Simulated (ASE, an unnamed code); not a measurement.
## A ladder of settings on Cu(111)/C(111) interface (72 atoms)

One fixed geometry of Cu(111)/C(111) interface (72 atoms) is solved on a ladder of settings. A setting counts as converged where the r.m.s. difference of forces stays under 1 % of the r.m.s. force.

Calculated with the unnamed code; Kohn-Sham DFT, PBE, PAW (set soft_2), plane waves.

### 1. Starting point

The cell holds 72 atoms: 18 Cu and 54 C. Cell: a = 6.718 Å, b = 7.618 Å, c = 10.557 Å, α = 90.0°, β = 90.0°, γ = 100.9°. It derives from Cu and C. Fcc Cu(111), 2 repeat layers, 9 surface cells, strained -0.66 and -0.66 %; diamond-structure C(111), 3 layers, 9 cells, +0.67 and +0.67 %; outer planes 2.18 Å apart and 1.67 Å at the second interface of the periodic stack; not relaxed, displaced by a Gaussian of 0.02 Å. Regions: Cu, 18 atoms (18 Cu); C, 54 atoms (54 C).

Limits known from the start: The host structure and its lattice constant were typed by rule, without a check against the phase diagram.

### 2. Plane-wave single point

The first run fixes the reference, at a cutoff of 420 eV.

Input file input.yaml:

```yaml
crystal:
  lattice:
    - [6.7181, 0.0, 0.0]
    - [-1.43961, 7.48043, 0.0]
    - [0.0, 0.0, 10.55683]
  atoms:
    - { symbol: Cu, position: [0.67432, 0.77999, 0.99993] }
    - { symbol: Cu, position: [0.44531, 0.40971, 0.19695] }
    - { symbol: Cu, position: [0.65819, 0.44474, 0.00103] }
    - { symbol: Cu, position: [0.44365, 0.07353, 0.20149] }
    - { symbol: Cu, position: [0.67106, 0.11181, 0.9971] }
    - { symbol: Cu, position: [0.44464, 0.74207, 0.2019] }
    - { symbol: Cu, position: [0.33574, 0.8885, 0.9977] }
    - { symbol: Cu, position: [0.11561, 0.51766, 0.19564] }
    - { symbol: Cu, position: [0.33324, 0.55858, 0.00138] }
    - { symbol: Cu, position: [0.10512, 0.18329, 0.20229] }
    - { symbol: Cu, position: [0.33885, 0.22555, 0.9973] }
    - { symbol: Cu, position: [0.10736, 0.85396, 0.20296] }
    - { symbol: Cu, position: [0.00283, 0.66232, 0.99852] }
    - { symbol: Cu, position: [0.77897, 0.2934, 0.20306] }
    - { symbol: Cu, position: [0.99784, 0.33193, 0.99921] }
    - { symbol: Cu, position: [0.78033, 0.96329, 0.20081] }
    - { symbol: Cu, position: [0.00074, 0.99843, 0.99673] }
    - { symbol: Cu, position: [0.77907, 0.62885, 0.19745] }
    - { symbol: C, position: [0.66765, 0.4355, 0.45702] }
    - { symbol: C, position: [0.79189, 0.62259, 0.40625] }
    - { symbol: C, position: [0.56776, 0.59028, 0.65072] }
    - { symbol: C, position: [0.67327, 0.43947, 0.60128] }
    - { symbol: C, position: [0.78977, 0.63044, 0.84263] }
    - { symbol: C, position: [0.5648, 0.59098, 0.79322] }
    - { symbol: C, position: [0.67468, 0.77303, 0.45308] }
    - { symbol: C, position: [0.78768, 0.95994, 0.40396] }
    - { symbol: C, position: [0.56609, 0.92246, 0.65028] }
    - { symbol: C, position: [0.67195, 0.76935, 0.60219] }
    - { symbol: C, position: [0.78928, 0.9566, 0.84064] }
    - { symbol: C, position: [0.56276, 0.92131, 0.79519] }
    - { symbol: C, position: [0.34152, 0.55435, 0.45142] }
    - { symbol: C, position: [0.45473, 0.7365, 0.40422] }
    - { symbol: C, position: [0.23231, 0.7009, 0.65058] }
    - { symbol: C, position: [0.34514, 0.54615, 0.60217] }
    - { symbol: C, position: [0.45008, 0.74226, 0.84272] }
    - { symbol: C, position: [0.23089, 0.70121, 0.79388] }
    - { symbol: C, position: [0.00585, 0.32982, 0.45316] }
    - { symbol: C, position: [0.12056, 0.51582, 0.40414] }
    - { symbol: C, position: [0.89381, 0.47561, 0.64902] }
    - { symbol: C, position: [0.00688, 0.32634, 0.60077] }
    - { symbol: C, position: [0.11888, 0.51586, 0.84132] }
    - { symbol: C, position: [0.89641, 0.47853, 0.7917] }
    - { symbol: C, position: [0.6758, 0.1099, 0.4537] }
    - { symbol: C, position: [0.79025, 0.29076, 0.40765] }
    - { symbol: C, position: [0.55965, 0.2555, 0.6473] }
    - { symbol: C, position: [0.67494, 0.11081, 0.60161] }
    - { symbol: C, position: [0.78623, 0.2937, 0.84522] }
    - { symbol: C, position: [0.56525, 0.26125, 0.79067] }
    - { symbol: C, position: [0.34879, 0.88554, 0.45317] }
    - { symbol: C, position: [0.45448, 0.06958, 0.40643] }
    - { symbol: C, position: [0.23609, 0.03203, 0.64816] }
    - { symbol: C, position: [0.33877, 0.88531, 0.5987] }
    - { symbol: C, position: [0.4534, 0.06631, 0.84042] }
    - { symbol: C, position: [0.23326, 0.02932, 0.79136] }
    - { symbol: C, position: [0.00707, 0.66227, 0.45445] }
    - { symbol: C, position: [0.11724, 0.84399, 0.40298] }
    - { symbol: C, position: [0.8989, 0.80999, 0.64778] }
    - { symbol: C, position: [0.01085, 0.66398, 0.59827] }
    - { symbol: C, position: [0.12249, 0.85129, 0.83794] }
    - { symbol: C, position: [0.8984, 0.8106, 0.7969] }
    - { symbol: C, position: [0.34494, 0.21706, 0.45483] }
    - { symbol: C, position: [0.45754, 0.40209, 0.40581] }
    - { symbol: C, position: [0.22756, 0.36951, 0.64492] }
    - { symbol: C, position: [0.34052, 0.21657, 0.59819] }
    - { symbol: C, position: [0.45414, 0.40179, 0.83776] }
    - { symbol: C, position: [0.23259, 0.36579, 0.78828] }
    - { symbol: C, position: [0.01046, 0.99648, 0.45424] }
    - { symbol: C, position: [0.11992, 0.1819, 0.40525] }
    - { symbol: C, position: [0.90249, 0.14511, 0.64854] }
    - { symbol: C, position: [0.01444, 0.99664, 0.5973] }
    - { symbol: C, position: [0.12203, 0.18113, 0.84461] }
    - { symbol: C, position: [0.8976, 0.13881, 0.79064] }
kpoints:
  mp_grid: { grid: [2, 2, 1] }
hamiltonian:
  xc: pbe
scf:
  occupations: { method: gaussian, width: 0.025 }
output:
  forces: true
  stress: true
  populations: intrinsic
  dos:
    method: { smearing: { sigma: 0.1 } }
    de: 0.1
    projected:
      site_lists:
        C: [18, 19, 20, 21, 22, 23, 24, 25, 26, 27, 28, 29, 30, 31, 32, 33, 34, 35, 36, 37, 38, 39, 40, 41, 42, 43, 44, 45, 46, 47, 48, 49, 50, 51, 52, 53, 54, 55, 56, 57, 58, 59, 60, 61, 62, 63, 64, 65, 66, 67, 68, 69, 70, 71]
        Cu: [0, 1, 2, 3, 4, 5, 6, 7, 8, 9, 10, 11, 12, 13, 14, 15, 16, 17]
  eigenvalues: true
  write_density: true
  write_potential: true
  volumetric_format: npy
```

Command:

```console
$ dft run input.yaml --threads 8 --pin off --max-ram 15872MiB --backend cpu --events-out ev --progress --plain --runs-dir out
```

Numbers of over 12 decimals in the logs are rounded to 6 here.

Output:

```text
Engine: dft, x86_64-unknown-linux-gnu
Pseudopotentials: kind: paw
Pseudopotential: Cu, paw, valence charge 19, recommended cutoff 420 eV (normal), Cu.paw
Pseudopotential: C, paw, valence charge 4, recommended cutoff 420 eV (normal), C.paw
[... 5 lines on functional and potentials left out ...]
Crystal: 72 atoms, lattice volume = 530.526 Å³
Basis set: ecut = 420 eV, 10357 PW (Γ), exchange–correlation on 90×108×144 points (8 copies of the dense FFT grid, shifted against one another)
Bands: 351, of which v1, the nominal top of the filled ones, is band 279 counted from 1 (278 counted from 0)
Symmetry: 1 space group operations
Space group: P1 (ITA 1), of the structure as read, at distance tolerance 8.1e-5 Å
k-points: 4
[... 5 lines on functional and potentials left out ...]
Initial density: superposition of atomic densities (neutral atoms: chi_scale 0, normalization atom), corrected by the library's trained network
Initial wavefunctions: pseudopotential atomic-orbital guess
Functional: x = pbe(κ = 0.804, μ = 0.219515), c = pbe(β = 0.066725)
SCF iter   1: F=—  HF=-132769.635719 eV  |F-HF|=—  |Δ(HF+E_count)|=         —  Δρ=1.61e-2  dr2=5.67e0  ethr=1.77e-3  ⟨swp⟩=6.0  Hψ=5371  notcnv=0  defer=99
preconditioner: auto → Kerker (q_TF=auto, 2.751 Å⁻¹)  [metal: Δε(μ)=0.019 eV  Ē_g=12.313 eV  σ=0.025 eV  W_gap=0.41  n_scr=178 (ndim 8)  ℏωp=32.8 eV  f_vac=0.000  D(μ)=19.49/eV (n_scr^D=150)]
SCF iter   2: F=—  HF=-132769.375774 eV  |F-HF|=—  |Δ(HF+E_count)|=   2.60e-1  Δρ=7.52e-3  dr2=2.97e0  ethr=1.02e-3  ⟨swp⟩=2.0  Hψ=1642  notcnv=0  defer=194
SCF iter   3: F=—  HF=-132769.166380 eV  |F-HF|=—  |Δ(HF+E_count)|=   2.09e-1  Δρ=7.18e-3  dr2=1.20e0  ethr=5.32e-4  ⟨swp⟩=2.0  Hψ=1387  notcnv=0  defer=240
SCF iter   4: F=—  HF=-132769.067999 eV  |F-HF|=—  |Δ(HF+E_count)|=   9.84e-2  Δρ=2.57e-3  dr2=1.77e-1  ethr=2.14e-4  ⟨swp⟩=2.0  Hψ=1561  notcnv=0  defer=258
SCF iter   5: F=—  HF=-132769.043828 eV  |F-HF|=—  |Δ(HF+E_count)|=   2.42e-2  Δρ=9.80e-4  dr2=2.34e-2  ethr=3.17e-5  ⟨swp⟩=2.2  Hψ=1684  notcnv=0  defer=253
SCF iter   6: F=—  HF=-132769.041711 eV  |F-HF|=—  |Δ(HF+E_count)|=   2.12e-3  Δρ=1.13e-3  dr2=8.29e-3  ethr=4.20e-6  ⟨swp⟩=2.0  Hψ=1800  notcnv=0  defer=253
SCF iter   7: F=—  HF=-132769.040421 eV  |F-HF|=—  |Δ(HF+E_count)|=   1.29e-3  Δρ=4.03e-4  dr2=1.93e-3  ethr=1.49e-6  ⟨swp⟩=2.0  Hψ=2080  notcnv=0  defer=253
SCF iter   8: F=—  HF=-132769.040026 eV  |F-HF|=—  |Δ(HF+E_count)|=   3.95e-4  Δρ=1.25e-4  dr2=2.21e-4  ethr=3.46e-7  ⟨swp⟩=2.0  Hψ=1854  notcnv=0  defer=253
SCF iter   9: F=—  HF=-132769.039971 eV  |F-HF|=—  |Δ(HF+E_count)|=   5.58e-5  Δρ=6.64e-5  dr2=6.52e-5  ethr=3.95e-8  ⟨swp⟩=2.0  Hψ=1854  notcnv=0  defer=253
SCF iter  10: F=—  HF=-132769.040187 eV  |F-HF|=—  |Δ(HF+E_count)|=   2.17e-4  Δρ=8.05e-5  dr2=4.01e-5  ethr=1.17e-8  ⟨swp⟩=2.0  Hψ=1770  notcnv=0  defer=253
SCF iter  11: F=—  HF=-132769.040183 eV  |F-HF|=—  |Δ(HF+E_count)|=   4.05e-6  Δρ=2.36e-5  dr2=9.78e-6  ethr=7.20e-9  ⟨swp⟩=2.0  Hψ=2068  notcnv=0  defer=253
SCF iter  12: F=—  HF=-132769.040183 eV  |F-HF|=—  |Δ(HF+E_count)|=   3.71e-7  Δρ=1.69e-5  dr2=4.52e-6  ethr=1.75e-9  ⟨swp⟩=2.0  Hψ=1453  notcnv=0  defer=253
SCF iter  13: F=—  HF=-132769.040182 eV  |F-HF|=—  |Δ(HF+E_count)|=   3.71e-7  Δρ=1.21e-5  dr2=1.64e-6  ethr=8.10e-10  ⟨swp⟩=2.0  Hψ=1587  notcnv=0  defer=253
SCF iter  14: F=—  HF=-132769.040182 eV  |F-HF|=—  |Δ(HF+E_count)|=   9.44e-8  Δρ=5.54e-6  dr2=3.67e-7  ethr=2.94e-10  ⟨swp⟩=2.0  Hψ=1623  notcnv=0  defer=253
SCF iter  15: F=-132769.040182 eV  HF=-132769.040182 eV  |F-HF|=4.43e-8  |Δ(HF+E_count)|=   5.71e-8  Δρ=2.59e-6  dr2=3.74e-8  ethr=1.79e-11  ⟨swp⟩=16.0  Hψ=11730  notcnv=0
SCF 1 converged in 15 iterations: F = -132769.040182 eV  dr2 = 3.74e-8
  greatest PAW one-centre occupation: 1.000 electrons in one spin orbital (limit 2), on the Cu atom at site 0 (counted from 0), in its partial waves of l = 0
SCF converged after 15 iterations
Free energy (F): -132769.040182 eV
Harris-Foulkes:  -132769.040182 eV  (|F-HF|=4.43e-8)
Internal energy: -132769.033174 eV  (E = F + TS)
E sigma→0 (E₀):  -132769.036678 eV
Entropy (-TS):   -0.007008 eV (-0.097 meV/atom)
Fermi energy:    14.571326 eV
--- Per-component energies (eV) ---
  E_band       = -6102.698796
  E_kinetic    = 10319.122625
  E_local      = -127425.554139  (includes V_loc(G=0)·N_el)
  E_nonlocal   = 8479.221884
  E_hartree    = 58176.981802
  E_xc         = -4224.428664
  E_vxc        = -5322.345927  (∫ρ·V_xc dr)
  E_paw        = -35296.037958  (= ΣΔE_a)
  E_vpaw       = -8507.076501  (= ΣTr[D̂ρ^β])
  E_aug_tail   = 0.005919  (compensation charges beyond the density's cutoff)
  E_ewald      = -42798.344642
  E_smearing   = -0.007008  (= −TS)
  E_closure    = 0.000000  (closes the sum)
  Σ components = -132769.040182   (vs F -132769.040182, Δ=0.00e0)
--- Forces (eV/Å), atoms counted from 1 ---
  atom   1  Cu    -0.22739990    -0.13483700     1.40984399
  atom   2  Cu     0.05589913    -0.22468228     1.03783932
  atom   3  Cu     0.39282433     0.05180945     1.12389760
  atom   4  Cu    -0.00968705     0.09186222     0.57927624
  atom   5  Cu    -0.18208910     0.03292901     1.48258962
  atom   6  Cu     0.03794283     0.06725843     0.57362158
  atom   7  Cu    -0.06971237     0.11365683     1.56402066
  atom   8  Cu    -0.20634721     0.04158752     1.07615841
  atom   9  Cu     0.04770055    -0.05802409     0.99476705
  atom  10  Cu     0.36108451     0.16989217     0.60140919
  atom  11  Cu    -0.29677141    -0.18961704     1.34472560
  atom  12  Cu     0.20257891    -0.18194901     0.47244584
  atom  13  Cu    -0.11822908     0.07492347     1.39443874
  atom  14  Cu    -0.17126391     0.21260019     0.59570070
[...]
atom  71  C      0.01367727    -0.29646170    -2.50123746
  atom  72  C      0.18479271     1.42009254     2.36587977
  max |Σ_I F_I| component: 7.25e-4 eV/Å
--- Stress (GPa, compression-positive) ---
       -1.353674       0.083341       0.319540
        0.083339      -0.544991      -0.727486
        0.319541      -0.727484       6.481321
  P = ⅓ Tr σ = 1.5276 GPa (15.276 kbar)
--- Band table (eV) ---
  k-point 0: bands = ["-98.5386", "-98.5241", "-98.4960", "-98.4921", [... 335 levels ...], "23.1746", "23.1894", "23.3595", "23.4223", "23.4243", "23.4944", "23.5701", "23.6536", "23.6961", "23.7215", "23.8183", "23.9299"]
[...]
--- intrinsic populations: 72 sites ---
  site symbol       q [e]
     0     Cu     18.6020
     1     Cu     18.7922
     2     Cu     18.6069
[...]
71      C      3.9938
  spilling = -0.000000 (of n_electrons = 558.000000)
```

Wall time 14 s (8 threads of Intel Xeon Platinum 8488C (Sapphire Rapids), shared host); peak memory 3.5 GiB; 1.7 min of CPU time.

In the SCF lines HF is the Harris–Foulkes energy and dr2 the Hartree energy of the density residual, in eV; the loop may stop once dr2 is under the threshold and the program's other checks hold. Hψ counts applications of the Hamiltonian.

The run gave:

```
free energy                             : -132769.0402 eV
free energy per atom                    : -1844.0144 eV/atom
SCF cycles                              : 15
pressure                                : 1.528 GPa
r.m.s. force component                  : 1.102 eV/Å
longest force                           : 4.38 eV/Å
Fermi energy                            : 14.57 eV
levels partly filled by over 2 per cent : 2
```

The r.m.s. force component of 1.1 eV/Å and the pressure of 1.5 GPa set the scale for the differences below.

### 3. Accuracy high

The program's preset is set to high. The cutoff stays at 420 eV, so this doesn't test the plane-wave basis.

input.yaml: that of step 2 with these lines changed.

```diff
@@ -16,3 +16,3 @@
   stress: true
-  populations: intrinsic
+  populations: true
   dos:
@@ -25,4 +25,2 @@
   eigenvalues: true
-  write_density: true
-  write_potential: true
-  volumetric_format: npy
+accuracy: high
```

Output:

```text
[...]
Crystal: 72 atoms, lattice volume = 530.526 Å³
Basis set: ecut = 420 eV, 10357 PW (Γ), exchange–correlation on 108×120×162 points (8 copies of the dense FFT grid, shifted against one another)
Bands: 351, of which v1, the nominal top of the filled ones, is band 279 counted from 1 (278 counted from 0)
Symmetry: 1 space group operations
[...]
k-points: 4
[...]
SCF iter   1: F=—  HF=-132769.635478 eV  |F-HF|=—  |Δ(HF+E_count)|=         —  Δρ=1.61e-2  dr2=5.67e0  ethr=1.77e-3  ⟨swp⟩=6.0  Hψ=5371  notcnv=0  defer=99
[...]
SCF iter  17: F=—  HF=-132769.040182 eV  |F-HF|=—  |Δ(HF+E_count)|=  6.98e-10  Δρ=8.58e-7  dr2=3.82e-9  ethr=1.75e-12  ⟨swp⟩=2.0  Hψ=1937  notcnv=0
SCF iter  18: F=-132769.040182 eV  HF=-132769.040182 eV  |F-HF|=2.91e-10  |Δ(HF+E_count)|=  3.78e-10  Δρ=1.70e-7  dr2=4.42e-10  ethr=1.00e-12  ⟨swp⟩=3.0  Hψ=4437  notcnv=0
SCF 1 converged in 18 iterations: F = -132769.040182 eV  dr2 = 4.42e-10
[...]
SCF converged after 18 iterations
Free energy (F): -132769.040182 eV
[...]
Internal energy: -132769.033174 eV  (E = F + TS)
E sigma→0 (E₀):  -132769.036678 eV
Entropy (-TS):   -0.007008 eV (-0.097 meV/atom)
Fermi energy:    14.571340 eV
[...]
Σ components = -132769.040182   (vs F -132769.040182, Δ=0.00e0)
--- Forces (eV/Å), atoms counted from 1 ---
  atom   1  Cu    -0.22739797    -0.13483243     1.40989137
  atom   2  Cu     0.05590209    -0.22469178     1.03786015
  atom   3  Cu     0.39282179     0.05180617     1.12394404
  atom   4  Cu    -0.00968809     0.09186428     0.57929491
[...]
atom  72  C      0.18478991     1.42008955     2.36589117
  max |Σ_I F_I| component: 2.58e-5 eV/Å
--- Stress (GPa, compression-positive) ---
       -1.353731       0.083337       0.319529
        0.083335      -0.545039      -0.727480
        0.319530      -0.727478       6.481209
  P = ⅓ Tr σ = 1.5275 GPa (15.275 kbar)
--- Band table (eV) ---
[...]
--- Löwdin populations: 72 sites ---
  site symbol       q [e]
     0     Cu     18.5335
     1     Cu     18.7140
     2     Cu     18.5382
[...]
71      C      3.9791
  spilling = 0.005474 (of n_electrons = 558.000000)
```

Run time: 14 s. Hardware: 8 threads; peak memory 3.6 GiB.

Forces differ from the reference by 0.013 meV/Å r.m.s., 0.0012 % of their size, well within a tolerance of 1 %.

### 4. Functional LDA

LDA has no gradient correction and tends to overbind.

This step: Kohn-Sham DFT, LDA, PAW (set soft_2), plane waves (unnamed code).

input.yaml: that of step 3 with these lines changed.

```diff
@@ -10,3 +10,3 @@
 hamiltonian:
-  xc: pbe
+  xc: lda
 scf:
@@ -16,5 +16,5 @@
   stress: true
-  populations: true
+  populations: intrinsic
   dos:
-    method: { smearing: { sigma: 0.1 } }
+    method: { smearing: { sigma: 0.08 } }
     de: 0.1
@@ -25,2 +25 @@
   eigenvalues: true
-accuracy: high
```

Output:

```text
[...]
Crystal: 72 atoms, lattice volume = 530.526 Å³
Basis set: ecut = 420 eV, 10357 PW (Γ)
Bands: 351, of which v1, the nominal top of the filled ones, is band 279 counted from 1 (278 counted from 0)
Symmetry: 1 space group operations
[...]
k-points: 4
[...]
SCF iter   1: F=—  HF=-131095.911425 eV  |F-HF|=—  |Δ(HF+E_count)|=         —  Δρ=2.67e-2  dr2=5.47e0  ethr=1.77e-3  ⟨swp⟩=6.0  Hψ=5415  notcnv=0  defer=107
[...]
SCF iter  14: F=—  HF=-131095.274022 eV  |F-HF|=—  |Δ(HF+E_count)|=   7.31e-8  Δρ=5.57e-6  dr2=3.22e-7  ethr=1.60e-10  ⟨swp⟩=2.0  Hψ=1649  notcnv=0  defer=253
SCF iter  15: F=-131095.274022 eV  HF=-131095.274022 eV  |F-HF|=3.11e-8  |Δ(HF+E_count)|=   4.41e-8  Δρ=2.36e-6  dr2=2.59e-8  ethr=1.79e-11  ⟨swp⟩=12.5  Hψ=7535  notcnv=0
SCF 1 converged in 15 iterations: F = -131095.274022 eV  dr2 = 2.59e-8
[...]
SCF converged after 15 iterations
Free energy (F): -131095.274022 eV
[...]
Internal energy: -131095.267017 eV  (E = F + TS)
E sigma→0 (E₀):  -131095.270519 eV
Entropy (-TS):   -0.007005 eV (-0.097 meV/atom)
Fermi energy:    14.243820 eV
[...]
Σ components = -131095.274022   (vs F -131095.274022, Δ=0.00e0)
--- Forces (eV/Å), atoms counted from 1 ---
  atom   1  Cu    -0.18582330    -0.11627892     1.30838330
  atom   2  Cu     0.06692604    -0.19208210     0.90176750
  atom   3  Cu     0.30843297     0.04325997     1.05659818
  atom   4  Cu     0.00425210     0.07260573     0.52794341
[...]
atom  72  C      0.18813834     1.38988279     2.38315527
  max |Σ_I F_I| component: 3.51e-4 eV/Å
--- Stress (GPa, compression-positive) ---
      -15.725679       0.034504       0.207121
        0.034504     -14.888865      -0.668444
        0.207121      -0.668444      -7.825065
  P = ⅓ Tr σ = -12.8132 GPa (-128.132 kbar)
--- Band table (eV) ---
[...]
--- intrinsic populations: 72 sites ---
  site symbol       q [e]
     0     Cu     18.6104
     1     Cu     18.8004
     2     Cu     18.6154
[...]
71      C      3.9943
  spilling = -0.000000 (of n_electrons = 558.000000)
```

Elapsed: 11 s, on 8 threads; peak memory 3.5 GiB.

Forces differ from the reference by 43 meV/Å r.m.s., 3.9 % of their size; the pressure by -14 GPa.

(Continued in part 2 of 4.)

[Logs are printed without paths, hosts, clocks, repeated set-up lines and the standing remarks that a program may print on its own settings, such as how far it seeks lower states.]

[Hosts, paths, dates, database ids (printed as entryN), source tags and the programs' standing remarks are cut or masked in the printed files.]
